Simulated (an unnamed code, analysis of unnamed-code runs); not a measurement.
# Migration in GeSe2O6 (P2_1/c): P_O exchanging with V_O, charge +1

Wanted: path and barrier of a jump of P in GeSe2O6 (P2_1/c) at charge +1. The case: P_O exchanging with V_O, in a cell of 36 host atoms with 1 site emptied and P put on another atom's site.

Program: the unnamed code. Level of theory: plane-wave PAW DFT, PBEsol; nudged elastic band between two relaxed defect structures at fixed charge in a uniform background. Results are calculated unless marked as measured.

This is a report of a sequence of runs, with most program output left out.

## 1. The starting structure

The cell holds 35 atoms: 4 Ge, 8 Se, 22 O and 1 P. Cell: a = 8.476 Å, b = 8.476 Å, c = 8.840 Å, α = 70.4°, β = 109.6°, γ = 73.6°. It derives from GeSe2O6 (space group P2_1/c). Nearest the centre at fractional (0.864, 0.319, 0.669): Se7 at 1.13 Å, P24 at 1.29 Å, O15 at 2.25 Å, O14 at 2.64 Å, Ge1 at 2.80 Å, Ge4 at 3.14 Å, Se10 at 3.19 Å, O33 at 3.31 Å. The cell carries charge +1.

The cell's shortest repeat is 8.5 Å.

## 2. Relaxation of the start point, charge +1

A barrier is counted from a minimum, so both ends are relaxed first. Small random displacements break the symmetry of the ideal sites, so that the defect can distort if it gains by it. The charge of +1 is set by the electron count, and a uniform background keeps the cell neutral.

File qp1.start/input.yaml:

```yaml
crystal:
  lattice:
    - [5.07717925, 6.78733022, -0.00408761]
    - [-5.07717925, 6.78733022, 0.00408761]
    - [-4.9500808, 0.0, 7.32442304]
  atoms:
    - { symbol: Ge, position: [0.0, 0.0, 0.0] }
    - { symbol: Ge, position: [0.5, 0.5, 0.0] }
    - { symbol: Ge, position: [0.25, 0.25, 0.5] }
    - { symbol: Ge, position: [0.75, 0.75, 0.5] }
    - { symbol: Se, position: [0.42942194, 0.74584727, 0.1986224] }
    - { symbol: Se, position: [0.92942194, 0.24584727, 0.1986224] }
    - { symbol: Se, position: [0.00415273, 0.32057806, 0.6986224] }
    - { symbol: Se, position: [0.50415273, 0.82057806, 0.6986224] }
[... 23 atom lines left out ...]
    - { symbol: O, position: [0.24879873, 0.53064397, 0.9173712] }
    - { symbol: O, position: [0.74879873, 0.03064397, 0.9173712] }
    - { symbol: O, position: [0.21935603, 0.50120127, 0.4173712] }
    - { symbol: O, position: [0.71935603, 0.00120127, 0.4173712] }
total_charge: 1
basis:
  ecutwfc: 420
  xc_grid: 2
hamiltonian:
  xc: pbesol
kpoints:
  mp_grid: { grid: [1, 1, 1] }
scf:
  occupations: { method: fixed }
  max_iter: 60
output:
  forces: true
relax:
  f_tol: 0.015
  max_steps: 70
  random_displacement: { amplitude: 0.03, seed: 6082 }
```

Launch:

```sh
$ dft run input.yaml --threads 4 --pin off --max-ram 7536MiB --backend cpu --events-out ev --progress --plain --runs-dir out
```

Elapsed: 37 s, on 4 threads of Arm Neoverse N1, shared host; peak memory 0.66 GiB.

Step by step:

```csv
step,energy less that of the first step (eV),largest force component (eV/Å)
1,0.0000,13.3620
2,-3.8175,2.8723
3,-4.8383,0.9733
4,-5.1964,0.8350
5,-5.3283,0.5498
6,-5.3323,0.4259
7,-5.3654,0.1247
8,-5.3722,0.0508
9,-5.3745,0.0170
10,-5.3746,0.0129
```

The atoms that moved most (Å, from the sites as typed, ahead of the random displacement, the mean shift of all atoms taken out):

```csv
atom,dx,dy,dz,length
P24,0.020,-0.334,-0.427,0.543
Se7,0.337,0.114,0.104,0.371
O22,0.218,-0.190,0.221,0.364
O15,-0.044,0.247,-0.153,0.294
O33,-0.077,-0.178,0.190,0.272
Ge4,-0.119,0.198,-0.083,0.246
O35,-0.006,0.074,-0.214,0.227
O17,0.027,-0.133,0.163,0.212
```

The relaxed structure:

```xyz
35
Lattice="5.0772 6.7873 -0.0041 -5.0772 6.7873 0.0041 -4.9501 0.0000 7.3244" Properties=species:S:1:pos:R:3 pbc="T T T"
Ge   -0.0509   -0.0920    0.1272
Ge   -0.0193    6.8687   -0.0372
Ge   -2.4467    3.4900    3.5759
Ge   -2.5971   10.3802    3.5805
Se   -2.5895    7.8558    1.5327
Se    2.4411    8.0337    1.4582
Se   -4.7303    2.3193    5.2234
Se   -5.0856    9.0514    5.0905
Se   -7.4613    5.5626    6.0122
Se   -2.3258    5.5664    5.9661
Se    0.0395    4.6377    2.0737
Se    0.1285   11.3226    2.2837
O    -1.6222    7.8513    0.0737
O     3.5048    7.8233    0.0880
O    -4.0563    2.5327    3.5807
O    -3.9057    9.0782    3.7721
O    -8.4682    5.5463    7.4216
O    -3.4746    5.7159    7.2554
O    -0.8768    4.5236    3.5455
O    -0.9532   11.2202    3.6905
O    -2.2274    2.9035    1.7884
O    -2.0317    9.4313    2.0874
O    -4.7736    7.4051    5.5023
P     0.3729    7.0146    5.0970
O    -2.7303    3.9792    5.4123
O    -2.7479   10.7376    5.4164
O    -5.4037    6.1667    1.8860
O    -0.2880    6.2868    1.7567
O    -4.0702    8.2318    0.7575
O     0.9898    8.3431    0.5743
O    -6.5208    8.7619    4.1863
O    -5.9329    5.2720    6.7113
O    -0.9740    5.1126    6.9073
O    -3.4717    4.9996    3.0505
O     1.5712    4.9650    2.8409
```

Neighbours of P24 at the end:

```
atom  distance (Å)
 Se7         2.096
 Ge1         2.391
 O15         2.837
 Se9         2.883
 O33         2.951
 O17         3.041
 O14         3.053
Se10         3.184
 O19         3.190
```

Numbers from this step:

| Item | Value |
| --- | --- |
| free energy | -73471.0336 eV |
| largest move from the ideal geometry of this structure, a common shift of the far atoms taken out | 0.5578 Å |

The relaxation gained 5.375 eV and ended with a largest force component of 0.013 eV/Å.

## 3. Relaxation of the end point, charge +1

The end point is relaxed in the same cell and settings, so that the two energies compare.

File qp1.end/input.yaml:

```yaml
crystal:
  lattice:
    - [5.07717925, 6.78733022, -0.00408761]
    - [-5.07717925, 6.78733022, 0.00408761]
    - [-4.9500808, 0.0, 7.32442304]
  atoms:
    - { symbol: Ge, position: [0.0, 0.0, 0.0] }
    - { symbol: Ge, position: [0.5, 0.5, 0.0] }
[... 1 atom line left out ...]
    - { symbol: Ge, position: [0.75, 0.75, 0.5] }
[... 2 atom lines left out ...]
    - { symbol: Se, position: [0.00415273, 0.32057806, 0.6986224] }
[... 2 atom lines left out ...]
    - { symbol: Se, position: [0.57057806, 0.25415273, 0.8013776] }
[... 3 atom lines left out ...]
    - { symbol: O, position: [0.93515533, 0.22813619, 0.00948972] }
    - { symbol: O, position: [0.02186381, 0.31484467, 0.50948972] }
[... 4 atom lines left out ...]
    - { symbol: O, position: [0.97813619, 0.68515533, 0.49051028] }
[... 3 atom lines left out ...]
    - { symbol: P, position: [0.783827, 0.49951, 0.583443] }
[... 1 atom line left out ...]
    - { symbol: O, position: [0.88844331, 0.69408054, 0.74545249] }
[... 1 atom line left out ...]
    - { symbol: O, position: [0.55591946, 0.36155669, 0.24545249] }
    - { symbol: O, position: [0.25120127, 0.96935603, 0.0826288] }
[... 3 atom lines left out ...]
    - { symbol: O, position: [0.74879873, 0.03064397, 0.9173712] }
[... 1 atom line left out ...]
    - { symbol: O, position: [0.71935603, 0.00120127, 0.4173712] }
total_charge: 1
basis:
  ecutwfc: 420
  xc_grid: 2
hamiltonian:
  xc: pbesol
kpoints:
  mp_grid: { grid: [1, 1, 1] }
scf:
  occupations: { method: fixed }
  max_iter: 60
output:
  forces: true
relax:
  f_tol: 0.015
  max_steps: 70
  random_displacement: { amplitude: 0.03, seed: 6082 }
```

It took 63 s on 4 threads; peak memory 0.67 GiB.

Relaxation path:

```csv
step,energy less that of the first step (eV),largest force component (eV/Å)
1,0.0000,15.0345
2,-4.5774,4.5863
3,-5.8272,1.5160
4,-6.3848,0.7279
5,-6.6194,0.8043
6,-6.7660,0.5920
7,-6.8225,0.5189
8,-6.8407,0.2538
9,-6.8556,0.0984
10,-6.8601,0.0794
11,-6.8647,0.1018
12,-6.8679,0.1272
13,-6.8702,0.1258
14,-6.8719,0.0822
15,-6.8731,0.0342
16,-6.8733,0.0178
17,-6.8735,0.0129
```

The atoms that moved most (Å, from the sites as typed, ahead of the random displacement, the mean shift of all atoms taken out):

```csv
atom,dx,dy,dz,length
Se7,0.440,-0.850,-0.433,1.051
P24,-0.173,-0.378,0.539,0.680
O33,0.121,0.241,-0.284,0.392
O15,-0.010,0.184,-0.274,0.330
Ge1,-0.067,-0.068,0.273,0.289
O27,-0.167,-0.096,0.130,0.232
Se12,-0.010,-0.087,0.142,0.167
O21,0.057,0.120,-0.069,0.150
```

Neighbours of P24 at the end:

| atom | distance (Å) |
| --- | --- |
| Se7 | 2.083 |
| Ge4 | 2.414 |
| O14 | 2.712 |
| O26 | 2.773 |
| O16 | 2.852 |
| Se10 | 2.977 |
| O15 | 3.138 |
| O20 | 3.178 |

Read from the output:

```
free energy                                                                                       : -73470.7132 eV
largest move from the ideal geometry of this structure, a common shift of the far atoms taken out : 1.080 Å
```

The relaxation gained 6.873 eV and ended with a largest force component of 0.013 eV/Å. The end lies 0.320 eV above the start.

## 4. Nudged elastic band, charge +1

3 movable images are laid between the ends on a pair-potential path, which keeps atoms from colliding in the first guess. Each image feels the true force across the path and a spring force along it. The highest image is set to climb to the top of the path.

This step: plane-wave PAW DFT, PBEsol; nudged elastic band between two relaxed defect structures at fixed charge in a uniform background.

File qp1.neb/input.yaml:

```yaml
crystal:
  lattice:
    - [5.07717925, 6.78733022, -0.00408761]
    - [-5.07717925, 6.78733022, 0.00408761]
    - [-4.9500808, 0.0, 7.32442304]
  atoms:
    - { symbol: Ge, position: [-0.00332497, -0.01023409, 0.0173685] }
    - { symbol: Ge, position: [0.50161553, 0.51037239, -0.00507798] }
    - { symbol: Ge, position: [0.2541399, 0.26004887, 0.48821339] }
    - { symbol: Ge, position: [0.74720784, 0.78213573, 0.48883127] }
    - { symbol: Se, position: [0.42562966, 0.73179669, 0.20908912] }
    - { symbol: Se, position: [0.92944912, 0.25418301, 0.19946779] }
    - { symbol: Se, position: [0.05259457, 0.28911015, 0.71302227] }
    - { symbol: Se, position: [0.5046721, 0.82889848, 0.69482099] }
    - { symbol: Se, position: [0.07494909, 0.74460028, 0.82047256] }
    - { symbol: Se, position: [0.57818536, 0.24193358, 0.81473361] }
    - { symbol: Se, position: [0.48362932, 0.19965566, 0.28328408] }
    - { symbol: Se, position: [0.99883195, 0.66936495, 0.31197195] }
    - { symbol: O, position: [0.42343762, 0.73331478, 0.009885] }
    - { symbol: O, position: [0.92752167, 0.22510903, 0.01241151] }
    - { symbol: O, position: [0.02534385, 0.34780653, 0.48869389] }
    - { symbol: O, position: [0.53510622, 0.80240872, 0.51484957] }
    - { symbol: O, position: [0.06839243, 0.74875804, 1.01288885] }
    - { symbol: O, position: [0.5618623, 0.28028703, 0.99072763] }
    - { symbol: O, position: [0.48295042, 0.18352063, 0.48423915] }
    - { symbol: O, position: [0.97839049, 0.67471495, 0.50403592] }
    - { symbol: O, position: [0.11351037, 0.31426512, 0.24406407] }
    - { symbol: O, position: [0.63359123, 0.75595677, 0.28492144] }
    - { symbol: O, position: [0.44156535, 0.64945408, 0.751116] }
    - { symbol: P, position: [0.89291024, 0.14057571, 0.69631527] }
    - { symbol: O, position: [0.38452092, 0.20174293, 0.73904374] }
    - { symbol: O, position: [0.88093061, 0.70107092, 0.73959707] }
    - { symbol: O, position: [0.04743306, 0.86113448, 0.25704114] }
    - { symbol: O, position: [0.5517323, 0.37452579, 0.2399392] }
    - { symbol: O, position: [0.25579866, 0.95701705, 0.10302654] }
    - { symbol: O, position: [0.75037688, 0.47883657, 0.07856284] }
    - { symbol: O, position: [0.28170931, 1.0092079, 0.5711439] }
    - { symbol: O, position: [0.25069933, 0.52603947, 0.91614203] }
    - { symbol: O, position: [0.74062895, 0.01262868, 0.94345852] }
    - { symbol: O, position: [0.22937064, 0.50724407, 0.41633372] }
    - { symbol: O, position: [0.70975541, 0.02175359, 0.38825051] }
total_charge: 1
basis:
  ecutwfc: 420
  xc_grid: 2
hamiltonian:
  xc: pbesol
kpoints:
  mp_grid: { grid: [1, 1, 1] }
scf:
  occupations: { method: fixed }
  max_iter: 60
output:
  forces: true
neb:
  images: 3
  f_tol: 0.03
  climbing: true
  initial_path: idpp
  max_iterations: 45
  order_check: false
  final_atoms:
    - { symbol: Ge, position: [0.00338146, -0.01466614, 0.03377342] }
    - { symbol: Ge, position: [0.50153811, 0.50396385, -0.00651747] }
[... 1 atom line left out ...]
    - { symbol: Ge, position: [0.74614359, 0.76229802, 0.49563958] }
[... 2 atom lines left out ...]
    - { symbol: Se, position: [-0.04715455, 0.24530837, 0.63607432] }
[... 2 atom lines left out ...]
    - { symbol: Se, position: [0.55810495, 0.27060256, 0.7854529] }
[... 3 atom lines left out ...]
    - { symbol: O, position: [0.94066416, 0.22087096, 0.01755089] }
    - { symbol: O, position: [0.01304314, 0.34949759, 0.46864] }
[... 4 atom lines left out ...]
    - { symbol: O, position: [0.97965222, 0.67472629, 0.50402338] }
[... 1 atom line left out ...]
    - { symbol: O, position: [0.60533836, 0.81380866, 0.24732296] }
[... 1 atom line left out ...]
    - { symbol: P, position: [0.77161166, 0.45473566, 0.65351622] }
[... 1 atom line left out ...]
    - { symbol: O, position: [0.88282707, 0.7000981, 0.74951928] }
[... 2 atom lines left out ...]
    - { symbol: O, position: [0.23821164, 0.97421665, 0.07084444] }
[... 3 atom lines left out ...]
    - { symbol: O, position: [0.75633428, 0.05736601, 0.87505276] }
[... 1 atom line left out ...]
    - { symbol: O, position: [0.72159957, 0.00606372, 0.41109673] }
```

The job ended after 4.9 min (4 threads; peak memory 1.5 GiB; 15 min of CPU time).

The path, image by image:

| image | path (Å) | energy (eV) | P24: x, y, z (Å) |
| --- | --- | --- | --- |
| 0 | 0.000 | 0.0000 | 0.373, 7.015, 5.097 |
| 1 | 0.918 | 0.2851 | -0.096, 7.017, 5.002 |
| 2 | 1.836 | 0.6688 | -0.548, 7.383, 4.983 |
| 3 | 3.123 | 0.5793 | -1.042, 8.108, 5.303 |
| 4 | 4.411 | 0.3204 | -1.626, 8.324, 4.785 |

This step gave:

```yaml
free_energy: -73470.3647 eV
barrier_forward: 0.6688 eV
barrier_backward: 0.3485 eV
end_less_start: 0.3204 eV
hop_length: 2.410 Å
```

Track of the atom that was set to move:

```csv
image,x (Å),y (Å),z (Å),nearest neighbour,distance (Å)
0,0.373,7.015,5.097,Se,2.096
1,-0.096,7.017,5.002,Se,2.076
2,-0.548,7.383,4.983,Se,2.048
3,-1.042,8.108,5.303,Se,2.053
4,-1.626,8.324,4.785,Se,2.083
```

The band met its tolerance of 0.03 eV/Å after 21 iterations, with image 2 on top (the start counts as 0). P24, which moves farthest between the ends, has 1 Se at 2.10 Å and 1 Ge at 2.39 Å nearest at the start and 1 Se at 2.05 Å at the top. In at least one step between neighbouring images a covalent bond changes partner or an atom goes far. The images sample such a step coarsely, so the top may lie higher.

## 5. Single point at the start point, r2SCAN

Three single points with a meta-GGA, at its higher cutoff of 500 eV, show what it does to the barrier on the path found. The start is shown; top and end are run alike.

This step: plane-wave PAW DFT, r2SCAN; single point of a defect supercell on a structure of the PBEsol path.

File qp1.start.r2scan/input.yaml:

```yaml
crystal:
  lattice:
    - [5.07717925, 6.78733022, -0.00408761]
    - [-5.07717925, 6.78733022, 0.00408761]
    - [-4.9500808, 0.0, 7.32442304]
  atoms:
    - { symbol: Ge, position: [-0.00332497, -0.01023409, 0.0173685] }
    - { symbol: Ge, position: [0.50161553, 0.51037239, -0.00507798] }
[... 1 atom line left out ...]
    - { symbol: Ge, position: [0.74720784, 0.78213573, 0.48883127] }
[... 2 atom lines left out ...]
    - { symbol: Se, position: [0.05259457, 0.28911015, 0.71302227] }
[... 2 atom lines left out ...]
    - { symbol: Se, position: [0.57818536, 0.24193358, 0.81473361] }
[... 3 atom lines left out ...]
    - { symbol: O, position: [0.92752167, 0.22510903, 0.01241151] }
    - { symbol: O, position: [0.02534385, 0.34780653, 0.48869389] }
[... 4 atom lines left out ...]
    - { symbol: O, position: [0.97839049, 0.67471495, 0.50403592] }
[... 1 atom line left out ...]
    - { symbol: O, position: [0.63359123, 0.75595677, 0.28492144] }
[... 1 atom line left out ...]
    - { symbol: P, position: [0.89291024, 0.14057571, 0.69631527] }
[... 1 atom line left out ...]
    - { symbol: O, position: [0.88093061, 0.70107092, 0.73959707] }
[... 2 atom lines left out ...]
    - { symbol: O, position: [0.25579866, 0.95701705, 0.10302654] }
[... 3 atom lines left out ...]
    - { symbol: O, position: [0.74062895, 0.01262868, 0.94345852] }
[... 1 atom line left out ...]
    - { symbol: O, position: [0.70975541, 0.02175359, 0.38825051] }
total_charge: 1
basis:
  ecutwfc: 500
  xc_grid: 2
hamiltonian:
  xc: r2scan
kpoints:
  mp_grid: { grid: [1, 1, 1] }
scf:
  occupations: { method: fixed }
  max_iter: 60
output:
  forces: true
  eigenvalues: true
checkpoint:
  write: "../qp1.start.r2scan.run"
  compress: false
  write_wavefunctions: false
  write_every: 100000
```

It took 12 s on 4 threads; peak memory 0.9 GiB; 44 s of CPU time.

Numbers from this step:

```yaml
free_energy: -74288.0360 eV
```

## 6. Barrier from single points, r2SCAN

Analysis of the runs above: barrier from r2SCAN single points on the PBEsol path.

It gives:

* barrier forward: 0.7500 eV
* barrier backward: 0.4587 eV
* end less start: 0.2914 eV

This gives 0.750 eV against the band's 0.669 eV.

(Continued in part 2 of 2.)

[Logs are printed without paths, hosts, clocks, repeated set-up lines and the standing remarks that a program may print on its own settings, such as how far it seeks lower states.]

[Hosts, paths, dates, database ids (printed as entryN), source tags and the programs' standing remarks are cut or masked in the printed files.]
